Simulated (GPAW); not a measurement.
# Screening of a field by 1T-BiSCl monolayer

Aim: the dipole that a field along the normal induces in 1T-BiSCl monolayer.

Calculated with GPAW 26.7.0; GPAW, PAW setups; layer in a repeated cell with vacuum, relaxation of atoms and in-plane cell, in the first sound run; inputs show where later runs differ.

## Step 1: Starting point

The cell holds 3 atoms: 1 Cl, 1 Bi and 1 S. Cell: a = 4.080 Å, b = 4.080 Å, c = 18.809 Å, α = 90.0°, β = 90.0°, γ = 120.0°. Vacuum lies along c.

## Step 2: Relaxing the atoms

The atoms are relaxed first, since the surface dipole, and with it the work function, follows the positions of the outer layers.

The input, run.py:

```python
import json
import numpy as np
from ase import Atoms
from ase.filters import FrechetCellFilter
from ase.optimize import BFGS
from gpaw import GPAW, PW

slab = Atoms(
    ['Cl', 'Bi', 'S'],
    positions=[
        [2.03988, 1.17772, 8.00000],
        [0.00000, 0.00000, 9.44258],
        [-0.00000, 2.35544, 10.80923]],
    cell=[[4.07975, 0.0, 0.0], [-2.03988, 3.53317, 0.0], [0.0, 0.0, 18.8092]],
    pbc=[True, True, True])

slab.calc = GPAW(mode=PW(600), xc='PBE', kpts={'size': (9, 9, 1), 'gamma': True},
                 occupations={'name': 'fermi-dirac', 'width': 0.05}, nbands='160%',
                 convergence={'density': 1e-05}, maxiter=200,
                 symmetry={'tolerance': 1e-3}, txt='slab.txt')
result = {}
# The in-plane cell is free; stress needs a cell that repeats along all three vectors
path = []
opt = BFGS(FrechetCellFilter(slab, mask=[1, 1, 0, 0, 0, 1]), maxstep=0.2)
opt.attach(lambda: path.append((slab.get_potential_energy(), slab.positions.tolist(), slab.get_forces().tolist())))
result['relaxed'] = bool(opt.run(fmax=0.02, steps=45))
result['path'] = path
result['cell'] = slab.cell.tolist()
print('in-plane lattice', slab.cell.cellpar().round(4)[[0, 1, 5]])
energy = slab.get_potential_energy()
fermi = slab.calc.get_fermi_level()
v = slab.calc.get_electrostatic_potential().mean((0, 1)) - fermi
n = slab.calc.get_pseudo_density().mean((0, 1))
L = slab.cell[2, 2]
z = np.arange(len(v)) * L / len(v)
low, high = slab.positions[:, 2].min(), slab.positions[:, 2].max()
below, above = np.interp([low - 5.8, high + 5.8], z, v)
slopes = [np.interp(x, z, np.gradient(v, z)) for x in (low - 5.8, high + 5.8)]
eps = np.array([[slab.calc.get_eigenvalues(k, s) for k in range(len(slab.calc.get_ibz_k_points()))]
                for s in range(slab.calc.get_number_of_spins())]) - fermi
top, bottom = eps[eps < 0].max(), eps[eps > 0].min()
dipole = slab.get_dipole_moment()[2]
print(f'energy {energy:.4f} eV, Fermi level {fermi:.4f} eV, dipole {dipole:.5f} e A')
print(f'potential 5.8 A off the faces, from the Fermi level: lower {below:.4f} eV, upper {above:.4f} eV')
print(f'slope of the potential there: lower {slopes[0]:.5f}, upper {slopes[1]:.5f} eV/A')
print(f'nearest levels on the mesh: {top:.4f} and {bottom:.4f} eV')
print('magnetic moment', round(slab.get_magnetic_moment(), 3))
result.update(energy=energy, fermi=fermi, dipole=dipole, below=below, above=above, slopes=slopes, edges=[top, bottom],
              z=z.tolist(), v=v.tolist(), n=n.tolist(), positions=slab.positions.tolist(),
              forces=slab.get_forces(apply_constraint=False).tolist(), moments=slab.get_magnetic_moments().tolist())
json.dump(result, open('result.json', 'w'))
```

Command:

```
OMP_NUM_THREADS=1 OPENBLAS_NUM_THREADS=1 python run.py
```

The log of the run:

```text
Step          Energy          fmax
BFGS:    0      -12.262982        1.542606
BFGS:    1      -12.330365        1.284769
BFGS:    2      -12.471646        0.319005
BFGS:    3      -12.477238        0.235700
BFGS:    4      -12.481008        0.220320
BFGS:    5      -12.488649        0.271233
BFGS:    6      -12.498307        0.268650
BFGS:    7      -12.505917        0.184864
BFGS:    8      -12.508927        0.114293
BFGS:    9      -12.509599        0.091137
BFGS:   10      -12.509854        0.059364
BFGS:   11      -12.509987        0.014995
in-plane lattice [  4.0632   4.0632 120.    ]
energy -12.5100 eV, Fermi level -2.7816 eV, dipole 0.03001 e A
potential 5.8 A off the faces, from the Fermi level: lower 5.9479 eV, upper 5.8666 eV
slope of the potential there: lower 0.02024, upper 0.02021 eV/A
nearest levels on the mesh: -0.9465 and 0.8307 eV
magnetic moment 0.0
```

The job ended after 7.8 min (1 thread of Intel Xeon Platinum 8223CL at 3.00GHz (Skylake/Cascade Lake), shared host; peak memory 0.41 GiB).

This step gave:

```yaml
dipole_along_the_normal: 0.03001 e·Å
levels_nearest_the_fermi_level_on_the_mesh: -0.9465, 0.8307 eV from the Fermi level
```

Table of electrostatic potential energy of an electron (without an applied field's), less the Fermi level, planar mean by z:

```
z (Å)  electrostatic potential energy of an electron (without an applied field's), less the Fermi level, planar mean (eV)
  0.0                                                                                                                5.91
  0.5                                                                                                                5.92
  1.0                                                                                                                5.93
  1.5                                                                                                                5.94
  2.0                                                                                                                5.95
  2.5                                                                                                                5.96
  3.0                                                                                                                5.97
  3.5                                                                                                                5.98
  4.0                                                                                                                5.99
  4.5                                                                                                                6.00
  5.0                                                                                                                6.01
  5.5                                                                                                                6.00
  6.0                                                                                                                5.95
  6.5                                                                                                                5.59
  7.0                                                                                                                3.61
  7.5                                                                                                               -4.83
  8.0                                                                                                               -6.74
  8.5                                                                                                               -1.05
  9.0                                                                                                               -6.82
  9.5                                                                                                               -15.6
 10.0                                                                                                               -8.96
 10.5                                                                                                               -5.75
 11.0                                                                                                               -10.2
 11.5                                                                                                             0.00241
 12.0                                                                                                                4.48
 12.5                                                                                                                5.51
 13.0                                                                                                                5.73
 13.5                                                                                                                5.79
 14.0                                                                                                                5.81
 14.5                                                                                                                5.82
 15.0                                                                                                                5.83
 15.5                                                                                                                5.84
 16.0                                                                                                                5.85
 16.5                                                                                                                5.86
 17.0                                                                                                                5.87
 17.5                                                                                                                5.88
 18.0                                                                                                                5.89
 18.5                                                                                                                5.90
```

Pseudo valence density, planar mean against z:

z (Å), pseudo valence density, planar mean (e/Å³) and a bar from the least value:
```
     0.00       0.00 
     0.52       0.00 
     1.04       0.00 
     1.57       0.00 
     2.09       0.00 
     2.44       0.00 
     2.96       0.00 
     3.48       0.00 
     4.01       0.00 
     4.53       0.00 
     5.05       0.00 
     5.57       0.00 
     6.10       0.01 
     6.62       0.04 #
     6.97       0.13 ####
     7.49       0.33 ##########
     8.01       0.35 ##########
     8.53       0.26 ########
     9.06       0.42 ############
     9.58       1.03 ##############################
    10.10       0.41 ############
    10.62       0.34 ##########
    11.15       0.27 ########
    11.67       0.16 #####
    12.02       0.06 ##
    12.54       0.01 
    13.06       0.00 
    13.58       0.00 
    14.11       0.00 
    14.63       0.00 
    15.15       0.00 
    15.67       0.00 
    16.20       0.00 
    16.55       0.00 
    17.07       0.00 
    17.59       0.00 
    18.11       0.00 
    18.64       0.00
```

The relaxation lowered the energy of the cell by 0.247 eV (energies extrapolated to zero smearing; the optimiser's log prints free energies). The largest force left on a free atom is 0.015 eV/Å.

## Step 3: Plane waves, PBE

With the geometry fixed, the planar mean of the potential gives the vacuum level on each side.

This step: GPAW, PAW setups; slab in vacuum (GPAW 26.7.0).

The cell differs from the one that the last finished run ended in (c 18.809 → 19.186 Å).

Edit run.py of step 2 so:

```diff
@@ -3,4 +3,2 @@
 from ase import Atoms
-from ase.filters import FrechetCellFilter
-from ase.optimize import BFGS
 from gpaw import GPAW, PW
@@ -10,21 +8,14 @@
     positions=[
-        [2.03988, 1.17772, 8.00000],
-        [0.00000, 0.00000, 9.44258],
-        [-0.00000, 2.35544, 10.80923]],
-    cell=[[4.07975, 0.0, 0.0], [-2.03988, 3.53317, 0.0], [0.0, 0.0, 18.8092]],
-    pbc=[True, True, True])
+        [2.03160, 1.17294, 8.00000],
+        [-0.00000, 0.00000, 9.76086],
+        [-0.00000, 2.34588, 11.18582]],
+    cell=[[4.06319, -0.0, 0.0], [-2.0316, 3.51882, 0.0], [0.0, 0.0, 19.1858]],
+    pbc=[True, True, False])
 
-slab.calc = GPAW(mode=PW(600), xc='PBE', kpts={'size': (9, 9, 1), 'gamma': True},
+slab.calc = GPAW(mode=PW(400), xc='PBE', kpts={'size': (9, 9, 1), 'gamma': True},
                  occupations={'name': 'fermi-dirac', 'width': 0.05}, nbands='160%',
                  convergence={'density': 1e-05}, maxiter=200,
+                 poissonsolver={'dipolelayer': 'xy'},
                  symmetry={'tolerance': 1e-3}, txt='slab.txt')
 result = {}
-# The in-plane cell is free; stress needs a cell that repeats along all three vectors
-path = []
-opt = BFGS(FrechetCellFilter(slab, mask=[1, 1, 0, 0, 0, 1]), maxstep=0.2)
-opt.attach(lambda: path.append((slab.get_potential_energy(), slab.positions.tolist(), slab.get_forces().tolist())))
-result['relaxed'] = bool(opt.run(fmax=0.02, steps=45))
-result['path'] = path
-result['cell'] = slab.cell.tolist()
-print('in-plane lattice', slab.cell.cellpar().round(4)[[0, 1, 5]])
 energy = slab.get_potential_energy()
```

The log of the run:

```text
energy -12.4267 eV, Fermi level -2.8486 eV, dipole 0.02259 e A
potential 5.8 A off the faces, from the Fermi level: lower 6.0569 eV, upper 5.7713 eV
slope of the potential there: lower -0.00002, upper 0.00003 eV/A
nearest levels on the mesh: -0.9456 and 0.8362 eV
magnetic moment 0.0
```

Elapsed: 21 s, on 1 thread; peak memory 0.22 GiB.

This step gave:

```yaml
dipole_along_the_normal: 0.02259 e·Å
levels_nearest_the_fermi_level_on_the_mesh: -0.9456, 0.8362 eV from the Fermi level
upper_work_function: 5.771 eV
lower_work_function: 6.057 eV
upper_ionisation_energy: 6.717 eV
```

Electrostatic potential energy of an electron (without an applied field's), less the Fermi level, planar mean against z:

```
z (Å)  electrostatic potential energy of an electron (without an applied field's), less the Fermi level, planar mean (eV)
  0.0                                                                                                                5.91
  0.5                                                                                                                6.06
  1.0                                                                                                                6.06
  1.5                                                                                                                6.06
  2.0                                                                                                                6.06
  2.5                                                                                                                6.06
  3.0                                                                                                                6.06
  3.5                                                                                                                6.06
  4.0                                                                                                                6.06
  4.5                                                                                                                6.06
  5.0                                                                                                                6.06
  5.5                                                                                                                6.05
  6.0                                                                                                                6.02
  6.5                                                                                                                5.85
  7.0                                                                                                                4.94
  7.5                                                                                                               0.253
  8.0                                                                                                               -9.34
  8.5                                                                                                               -2.23
  9.0                                                                                                               -2.89
  9.5                                                                                                               -12.7
 10.0                                                                                                               -13.4
 10.5                                                                                                               -5.54
 11.0                                                                                                               -9.25
 11.5                                                                                                               -4.76
 12.0                                                                                                                3.12
 12.5                                                                                                                5.21
 13.0                                                                                                                5.65
 13.5                                                                                                                5.75
 14.0                                                                                                                5.77
 14.5                                                                                                                5.77
 15.0                                                                                                                5.77
 15.5                                                                                                                5.77
 16.0                                                                                                                5.77
 16.5                                                                                                                5.77
 17.0                                                                                                                5.77
 17.5                                                                                                                5.77
 18.0                                                                                                                5.77
 18.5                                                                                                                5.77
 19.0                                                                                                                5.84
```

Table of pseudo valence density, planar mean by z:

```
z (Å)  pseudo valence density, planar mean (e/Å³)
    5                                      8.9e-5
    6                                     0.00243
    7                                      0.0716
    8                                       0.325
    9                                       0.269
   10                                       0.802
   11                                       0.306
   12                                       0.128
   13                                     0.00631
   14                                      3.0e-4
   15                                      1.5e-5
```

The layer is gapped, so the Fermi level lies somewhere inside the gap, set by smearing and numerics, and these work functions are no property of the material; the band edges below the vacuum level are. The potential is flat to 2.7e-5 eV/Å where it is read, so the vacuum is wide enough.

## Step 4: Field on

A uniform field along the normal polarises the slab; the atoms stay fixed, so this is the electronic response alone.

Edit run.py of step 3 so:

```diff
@@ -4,2 +4,3 @@
 from gpaw import GPAW, PW
+from gpaw.external import ConstantElectricField
 
@@ -18,2 +19,3 @@
                  poissonsolver={'dipolelayer': 'xy'},
+                 external=ConstantElectricField(-0.2, [0, 0, 1]),
                  symmetry={'tolerance': 1e-3}, txt='slab.txt')
```

The log of the run:

```text
energy -12.4295 eV, Fermi level -2.8756 eV, dipole -0.05066 e A
potential 5.8 A off the faces, from the Fermi level: lower 5.6266 eV, upper 6.2677 eV
slope of the potential there: lower -0.00002, upper 0.00003 eV/A
nearest levels on the mesh: -0.9542 and 0.8462 eV
magnetic moment 0.0
```

Elapsed: 55 s, on 1 thread; peak memory 0.32 GiB.

This step gave:

```yaml
dipole_along_the_normal: -0.05066 e·Å
levels_nearest_the_fermi_level_on_the_mesh: -0.9542, 0.8462 eV from the Fermi level
potential_below_the_slab_the_applied_field_s_own_ramp_left_out: 5.627 eV from the Fermi level
potential_above_the_slab_the_applied_field_s_own_ramp_left_out: 6.268 eV from the Fermi level
```

Electrostatic potential energy of an electron (without an applied field's), less the Fermi level, planar mean against z:

| z (Å) | electrostatic potential energy of an electron (without an applied field's), less the Fermi level, planar mean (eV) |
| --- | --- |
| 0.0 | 5.95 |
| 0.5 | 5.63 |
| 1.0 | 5.63 |
| 1.5 | 5.63 |
| 2.0 | 5.63 |
| 2.5 | 5.63 |
| 3.0 | 5.63 |
| 3.5 | 5.63 |
| 4.0 | 5.63 |
| 4.5 | 5.63 |
| 5.0 | 5.63 |
| 5.5 | 5.62 |
| 6.0 | 5.59 |
| 6.5 | 5.43 |
| 7.0 | 4.54 |
| 7.5 | -0.0948 |
| 8.0 | -9.62 |
| 8.5 | -2.42 |
| 9.0 | -3.00 |
| 9.5 | -12.7 |
| 10.0 | -13.3 |
| 10.5 | -5.36 |
| 11.0 | -8.98 |
| 11.5 | -4.41 |
| 12.0 | 3.54 |
| 12.5 | 5.67 |
| 13.0 | 6.14 |
| 13.5 | 6.24 |
| 14.0 | 6.26 |
| 14.5 | 6.27 |
| 15.0 | 6.27 |
| 15.5 | 6.27 |
| 16.0 | 6.27 |
| 16.5 | 6.27 |
| 17.0 | 6.27 |
| 17.5 | 6.27 |
| 18.0 | 6.27 |
| 18.5 | 6.27 |
| 19.0 | 6.12 |

Force by atom:

| atom | x (eV/Å) | y (eV/Å) | z (eV/Å) | size |
| --- | --- | --- | --- | --- |
| Cl1 | 0.0000 | 0.0000 | 0.0445 | 0.0445 |
| Bi2 | 0.0000 | 0.0000 | -0.0773 | 0.0773 |
| S3 | 0.0000 | 0.0000 | 0.0336 | 0.0336 |

The dipole is now -0.0507 e Å, against 0.023 in the run without a field.

[end of part 1 of 2]

[Logs are printed without paths, hosts, clocks, repeated set-up lines and the standing remarks that a program may print on its own settings, such as how far it seeks lower states.]

[Hosts, paths, dates, database ids (printed as entryN), source tags and the programs' standing remarks are cut or masked in the printed files.]
